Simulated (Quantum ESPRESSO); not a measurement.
# Carriers in C, part 2 of 5

Aim: where do the bands of C have their extrema, how heavy are electrons and holes, and what Seebeck coefficient follows?

Quantum ESPRESSO 7.5; DFT PBEsol, scalar-relativistic, plane waves, GBRV ultrasoft pseudopotentials.

So far, gap on the ground-state mesh (eV): step 2 (a first look on a coarse mesh) 4.01.

## 3. Relaxation

Gaps and masses hang on the geometry, which is therefore relaxed at this level first.

Contents of relax.in:

```
&CONTROL
  calculation   = 'vc-relax'
  prefix        = 'x'
  outdir        = './tmp'
  pseudo_dir    = './pseudo'
  tprnfor       = .true.
  tstress       = .true.
  forc_conv_thr = 2.0d-05
  etot_conv_thr = 1.0d-07
  nstep         = 40
/
&SYSTEM
  ibrav       = 0
  nat         = 2
  ntyp        = 1
  ecutwfc     = 45.0
  ecutrho     = 270.0
  occupations = 'fixed'
  nbnd        = 6
/
&ELECTRONS
  conv_thr         = 1.0d-11
  mixing_beta      = 0.7
  electron_maxstep = 100
/
&IONS
/
&CELL
  press_conv_thr = 0.1
/
ATOMIC_SPECIES
 C      12.0110  C.upf
CELL_PARAMETERS angstrom
     0.000000000    1.783500000    1.783500000
     1.783500000    0.000000000    1.783500000
     1.783500000    1.783500000    0.000000000
ATOMIC_POSITIONS crystal
 C      0.000000000   0.000000000   0.000000000
 C      0.250000000   0.250000000   0.250000000
K_POINTS automatic
 10 10 10 0 0 0
```

On the command line:

```
> OMP_NUM_THREADS=1 mpirun -n 8 pw.x -nk 8 -in relax.in > relax.out
```

What it wrote:

```text
[banner, memory and clock lines left out]
Program PWSCF v.7.5

     Message from routine setup:
     using ibrav=0 with symmetry is DISCOURAGED, use correct ibrav instead

     G-vector sticks info

     bravais-lattice index     =            0
     lattice parameter (alat)  =       4.7664  a.u.
     unit-cell volume          =      76.5678 (a.u.)^3
     number of atoms/cell      =            2
     number of atomic types    =            1
     number of electrons       =         8.00
     number of Kohn-Sham states=            6
     kinetic-energy cutoff     =      45.0000  Ry
     charge density cutoff     =     270.0000  Ry
     scf convergence threshold =      1.0E-11
     mixing beta               =       0.7000
     number of iterations used =            8  plain     mixing
     energy convergence thresh.=      1.0E-07
     force convergence thresh. =      2.0E-05
     press convergence thresh. =      1.0E-01
     Exchange-correlation= SLA  PW   PSX  PSC
                           (   1   4  10   8   0   0   0)
     nstep                     =           40

     celldm(1)=   4.766362  celldm(2)=   0.000000  celldm(3)=   0.000000
     celldm(4)=   0.000000  celldm(5)=   0.000000  celldm(6)=   0.000000

     crystal axes: (cart. coord. in units of alat)
               a(1) = (   0.000000   0.707107   0.707107 )
               a(2) = (   0.707107   0.000000   0.707107 )
               a(3) = (   0.707107   0.707107   0.000000 )

     reciprocal axes: (cart. coord. in units 2 pi/alat)
               b(1) = ( -0.707107  0.707107  0.707107 )
               b(2) = (  0.707107 -0.707107  0.707107 )
               b(3) = (  0.707107  0.707107 -0.707107 )

     PseudoPot. # 1 for C  read from file:
     ./pseudo/C.upf
     Pseudo is Ultrasoft + core correction, Zval =  4.0
     Using radial grid of  721 points,  4 beta functions with:
                l(1) =   0
                l(2) =   0
                l(3) =   1
                l(4) =   1
     Q(r) pseudized with  8 coefficients,  rinner =    1.100   1.100   1.100

     atomic species   valence    mass     pseudopotential
     C                 4.00    12.01100     C ( 1.00)

     48 Sym. Ops., with inversion, found (24 have fractional translation)

   Cartesian axes

     site n.     atom                  positions (alat units)
         1        C      tau(   1) = (   0.0000000   0.0000000   0.0000000  )
         2        C      tau(   2) = (   0.3535534   0.3535534   0.3535534  )

     number of k points=    47
                       cart. coord. in units 2pi/alat
        k(    1) = (   0.0000000   0.0000000   0.0000000), wk =   0.0020000
        k(    2) = (   0.0707107   0.0707107  -0.0707107), wk =   0.0160000
        k(    3) = (   0.1414214   0.1414214  -0.1414214), wk =   0.0160000
        k(    4) = (   0.2121320   0.2121320  -0.2121320), wk =   0.0160000
        k(    5) = (   0.2828427   0.2828427  -0.2828427), wk =   0.0160000
        k(    6) = (  -0.3535534  -0.3535534   0.3535534), wk =   0.0080000
        k(    7) = (   0.1414214  -0.0000000   0.0000000), wk =   0.0120000
        k(    8) = (   0.2121320   0.0707107  -0.0707107), wk =   0.0480000
        k(    9) = (   0.2828427   0.1414214  -0.1414214), wk =   0.0480000
        k(   10) = (   0.3535534   0.2121320  -0.2121320), wk =   0.0480000
        k(   11) = (  -0.2828427  -0.4242641   0.4242641), wk =   0.0480000
        k(   12) = (  -0.2121320  -0.3535534   0.3535534), wk =   0.0480000
        k(   13) = (  -0.1414214  -0.2828427   0.2828427), wk =   0.0480000
        k(   14) = (  -0.0707107  -0.2121320   0.2121320), wk =   0.0480000
        k(   15) = (   0.0000000  -0.1414214   0.1414214), wk =   0.0240000
        k(   16) = (   0.2828427  -0.0000000   0.0000000), wk =   0.0120000
[...]
k(   40) = (   0.0000000  -0.2828427   0.4242641), wk =   0.0480000
        k(   41) = (  -0.1414214  -0.5656854   0.7071068), wk =   0.0480000
        k(   42) = (  -0.0707107  -0.4949747   0.6363961), wk =   0.0960000
        k(   43) = (   0.0000000  -0.4242641   0.5656854), wk =   0.0480000
        k(   44) = (  -0.7071068   0.1414214   0.0000000), wk =   0.0240000
        k(   45) = (  -0.1414214  -0.4242641   0.7071068), wk =   0.0480000
        k(   46) = (  -0.0707107  -0.3535534   0.6363961), wk =   0.0480000
        k(   47) = (  -0.7071068   0.2828427   0.0000000), wk =   0.0240000

     Dense  grid:     5769 G-vectors     FFT dimensions: (  32,  32,  32)

     Smooth grid:     3119 G-vectors     FFT dimensions: (  24,  24,  24)

     Initial potential from superposition of free atoms

     starting charge       7.9999, renormalised to       8.0000
     Starting wfcs are    8 randomized atomic wfcs

     per-process dynamical memory:     9.8 Mb

     Self-consistent Calculation

     iteration #  1     ecut=    45.00 Ry     beta= 0.70
     Davidson diagonalization with overlap
     ethr =  1.00E-02,  avg # of iterations =  2.4

     total energy              =     -22.93927509 Ry
     estimated scf accuracy    <       0.11478677 Ry

     iteration #  2     ecut=    45.00 Ry     beta= 0.70
     Davidson diagonalization with overlap
     ethr =  1.43E-03,  avg # of iterations =  1.3

     total energy              =     -22.94705162 Ry
     estimated scf accuracy    <       0.00227167 Ry

     iteration #  3     ecut=    45.00 Ry     beta= 0.70
     Davidson diagonalization with overlap
     ethr =  2.84E-05,  avg # of iterations =  4.7

     total energy              =     -22.94746161 Ry
     estimated scf accuracy    <       0.00003656 Ry

     iteration #  4     ecut=    45.00 Ry     beta= 0.70
     Davidson diagonalization with overlap
     ethr =  4.57E-07,  avg # of iterations =  3.5

     total energy              =     -22.94747230 Ry
     estimated scf accuracy    <       0.00000043 Ry

     iteration #  5     ecut=    45.00 Ry     beta= 0.70
     Davidson diagonalization with overlap
     ethr =  5.37E-09,  avg # of iterations =  2.7

     total energy              =     -22.94747251 Ry
     estimated scf accuracy    <          8.6E-09 Ry

     iteration #  6     ecut=    45.00 Ry     beta= 0.70
     Davidson diagonalization with overlap
     ethr =  1.07E-10,  avg # of iterations =  2.6

     total energy              =     -22.94747251 Ry
     estimated scf accuracy    <          6.7E-10 Ry

     iteration #  7     ecut=    45.00 Ry     beta= 0.70
     Davidson diagonalization with overlap
     ethr =  8.35E-12,  avg # of iterations =  2.0

     End of self-consistent calculation

          k = 0.0000 0.0000 0.0000 (   387 PWs)   bands (ev):

[...]
!    total energy              =     -22.94760661 Ry
     estimated scf accuracy    <          4.9E-15 Ry

     The total energy is the sum of the following terms:
     one-electron contribution =       8.16970870 Ry
     hartree contribution      =       1.88764841 Ry
     xc contribution           =      -7.33928198 Ry
     ewald contribution        =     -25.66568173 Ry

     convergence has been achieved in   4 iterations

     Forces acting on atoms (cartesian axes, Ry/au):

     atom    1 type  1   force =     0.00000000    0.00000000    0.00000000
     atom    2 type  1   force =     0.00000000    0.00000000    0.00000000

     Total force =     0.000000     Total SCF correction =     0.000000

     Computing stress (Cartesian axis) and pressure

          total   stress  (Ry/bohr**3)                   (kbar)     P=        0.42
[...]
Energy error            =      3.0E-09 Ry
     Gradient error          =      0.0E+00 Ry/Bohr
     Cell gradient error     =      4.2E-01 kbar

     number of scf cycles    =   4
     number of bfgs steps    =   2

     enthalpy           old  =     -22.9476066113 Ry
     enthalpy           new  =     -22.9476066083 Ry

     CASE: enthalpy          _new > enthalpy          _old

     new trust radius        =       0.0000456543 bohr

     trust_radius < trust_radius_min

     resetting bfgs history

     Message from routine bfgs:
     history already reset at previous step: stopping
     new conv_thr            =            1.0E-13 Ry

     new unit-cell volume =     75.73891 a.u.^3 (    11.22335 Ang^3 )
     density =      3.55415 g/cm^3

CELL_PARAMETERS (angstrom)
   0.000000000   1.777041141   1.777041141
   1.777041141  -0.000000000   1.777041141
   1.777041141   1.777041141   0.000000000

ATOMIC_POSITIONS (crystal)
C               -0.0000000000        0.0000000000       -0.0000000000
C                0.2500000000        0.2500000000        0.2500000000

     Writing config-only to output data dir ./tmp/x.save/ :
     XML data file
     NEW-OLD atomic charge density approx. for the potential
     New effective cutoffs (rho, wfc):  269.56   45.33

     per-process dynamical memory:    10.5 Mb

     Self-consistent Calculation

     iteration #  1     ecut=    45.00 Ry     beta= 0.70
     Davidson diagonalization with overlap
     ethr =  1.00E-06,  avg # of iterations =  1.7

     Threshold (ethr) on eigenvalues was too large:
     Diagonalizing with lowered threshold

     Davidson diagonalization with overlap
     ethr =  2.45E-13,  avg # of iterations =  2.2

     total energy              =     -22.94760661 Ry
     estimated scf accuracy    <          1.5E-11 Ry

     iteration #  2     ecut=    45.00 Ry     beta= 0.70
     Davidson diagonalization with overlap
     ethr =  1.93E-13,  avg # of iterations =  1.5

     total energy              =     -22.94760661 Ry
     estimated scf accuracy    <          1.7E-13 Ry

     iteration #  3     ecut=    45.00 Ry     beta= 0.70
     Davidson diagonalization with overlap
     ethr =  1.00E-13,  avg # of iterations =  1.0

     End of self-consistent calculation

          k = 0.0000 0.0000 0.0000 (   387 PWs)   bands (ev):

[...]
k = 0.2129 0.0710-0.0710 (   380 PWs)   bands (ev):

[...]
k = 0.2839 0.1419-0.1419 (   384 PWs)   bands (ev):

[...]
k = 0.3548 0.2129-0.2129 (   389 PWs)   bands (ev):

[...]
k = 0.0000-0.1419 0.1419 (   379 PWs)   bands (ev):

[...]
k = 0.2839-0.0000 0.0000 (   379 PWs)   bands (ev):

[...]
k = 0.3548 0.0710-0.0710 (   386 PWs)   bands (ev):

[...]
k = 0.4258 0.1419-0.1419 (   390 PWs)   bands (ev):

[...]
k = 0.0000-0.2839 0.2839 (   395 PWs)   bands (ev):

[...]
k = 0.4258-0.0000 0.0000 (   391 PWs)   bands (ev):

[...]
k = 0.4968 0.0710-0.0710 (   395 PWs)   bands (ev):

[...]
k = 0.5677-0.0000 0.0000 (   395 PWs)   bands (ev):

[...]
k = 0.0000-0.5677 0.5677 (   391 PWs)   bands (ev):

[...]
k = 0.2839 0.1419 0.0000 (   381 PWs)   bands (ev):

[...]
k = 0.3548 0.2129-0.0710 (   388 PWs)   bands (ev):

[...]
k =-0.2129-0.3548 0.4968 (   388 PWs)   bands (ev):

[...]
k = 0.4258 0.1419-0.0000 (   393 PWs)   bands (ev):

[...]
k =-0.2129-0.4968 0.6387 (   399 PWs)   bands (ev):

[...]
k =-0.1419-0.4258 0.5677 (   392 PWs)   bands (ev):

[...]
k =-0.0710-0.3548 0.4968 (   392 PWs)   bands (ev):

[...]
k = 0.0000-0.2839 0.4258 (   392 PWs)   bands (ev):

[...]
k =-0.1419-0.5677 0.7097 (   393 PWs)   bands (ev):

[...]
k =-0.0710-0.4968 0.6387 (   393 PWs)   bands (ev):

[...]
k = 0.0000-0.4258 0.5677 (   389 PWs)   bands (ev):

     0.0974   2.2233   4.0131   7.6171  20.6562  25.7782

          k =-0.7097 0.1419 0.0000 (   392 PWs)   bands (ev):

     0.9126   0.9126   6.3872   6.3872  19.5920  19.5920

          k =-0.1419-0.4258 0.7097 (   392 PWs)   bands (ev):

    -1.1123   3.3196   5.0476   7.0111  22.4480  23.2445

          k =-0.0710-0.3548 0.6387 (   392 PWs)   bands (ev):

     0.2984   2.0708   4.7371   6.4141  22.8647  24.0753

          k =-0.7097 0.2839 0.0000 (   394 PWs)   bands (ev):

     1.4068   1.4068   5.2270   5.2270  22.8276  22.8276

     highest occupied, lowest unoccupied level (ev):    13.5226   17.5902

!    total energy              =     -22.94760661 Ry
     estimated scf accuracy    <          5.4E-15 Ry

     The total energy is the sum of the following terms:
     one-electron contribution =       8.16982689 Ry
     hartree contribution      =       1.88763788 Ry
     xc contribution           =      -7.33929968 Ry
     ewald contribution        =     -25.66577170 Ry

     convergence has been achieved in   3 iterations

     Forces acting on atoms (cartesian axes, Ry/au):

     atom    1 type  1   force =    -0.00000000   -0.00000000    0.00000000
     atom    2 type  1   force =     0.00000000    0.00000000   -0.00000000

     Total force =     0.000000     Total SCF correction =     0.000000

     Computing stress (Cartesian axis) and pressure

          total   stress  (Ry/bohr**3)                   (kbar)     P=        0.47
   0.00000320   0.00000000  -0.00000000            0.47        0.00       -0.00
   0.00000000   0.00000320  -0.00000000            0.00        0.47       -0.00
  -0.00000000  -0.00000000   0.00000320           -0.00       -0.00        0.47

     Message from routine bfgs:
     history already reset at previous step: exiting
     Energy error            =      5.4E-09 Ry
     Gradient error          =      3.5E-32 Ry/Bohr
     Cell gradient error     =      4.7E-01 kbar

     bfgs failed after   5 scf cycles and   2 bfgs steps, convergence not achieved
     (criteria: energy <  1.0E-07 Ry, force <  2.0E-05 Ry/Bohr, cell <  1.0E-01 kbar)

     End of BFGS Geometry Optimization

     Final enthalpy           =     -22.9476066059 Ry

     File ./tmp/x.bfgs deleted, as requested
Begin final coordinates
     new unit-cell volume =     75.73891 a.u.^3 (    11.22335 Ang^3 )
     density =      3.55415 g/cm^3

CELL_PARAMETERS (angstrom)
   0.000000000   1.777041141   1.777041141
   1.777041141  -0.000000000   1.777041141
   1.777041141   1.777041141   0.000000000

ATOMIC_POSITIONS (crystal)
C               -0.0000000000        0.0000000000       -0.0000000000
C                0.2500000000        0.2500000000        0.2500000000
End final coordinates

     Writing config-only to output data dir ./tmp/x.save/ :
     XML data file

     XML data file, charge density, pseudopotentials, collected wavefunctions
```

Elapsed: 2.4 s, on 8 MPI ranks of Arm Neoverse V1, shared host; peak memory 0.08 GiB; 18 s of CPU time.

Relaxation path:

```csv
step,energy less that of the first step (eV),largest force (eV/Å),volume (Å³)
1,0.0000,0.0000,11.35
2,0.0011,0.0000,11.07
3,-0.0018,0.0000,11.23
4,-0.0018,0.0000,11.22
5,-0.0018,0.0000,11.22
```

```csv
"conventional cell, symmetrised",before,after,change
a (Å),3.567,3.554,-0.4 %
b (Å),3.567,3.554,-0.4 %
c (Å),3.567,3.554,-0.4 %
volume (Å³/atom),5.67,5.61,-1.1 %
```

The relaxed structure:

```
C
1.0
     0.00000    1.77704    1.77704
     1.77704    0.00000    1.77704
     1.77704    1.77704    0.00000
C
2
Cartesian
  0.0000 0.0000 0.0000
  0.8885 0.8885 0.8885
```

Numbers from this step:

* free energy: -312.2181 eV
* energy per atom: -156.1090 eV
* volume per atom: 5.612 Å³
* pressure: 0.04700 GPa
* gap on the ground-state mesh: 4.068 eV

The cell shrank by 1.1 % in volume.

[end of part 2 of 5]

[Launcher and loader lines and one remark on files are left out of these logs.]

[Logs are printed without paths, hosts, clocks, repeated set-up lines and the standing remarks that a program may print on its own settings, such as how far it seeks lower states.]

[Hosts, paths, dates, database ids (printed as entryN), source tags and the programs' standing remarks are cut or masked in the printed files.]
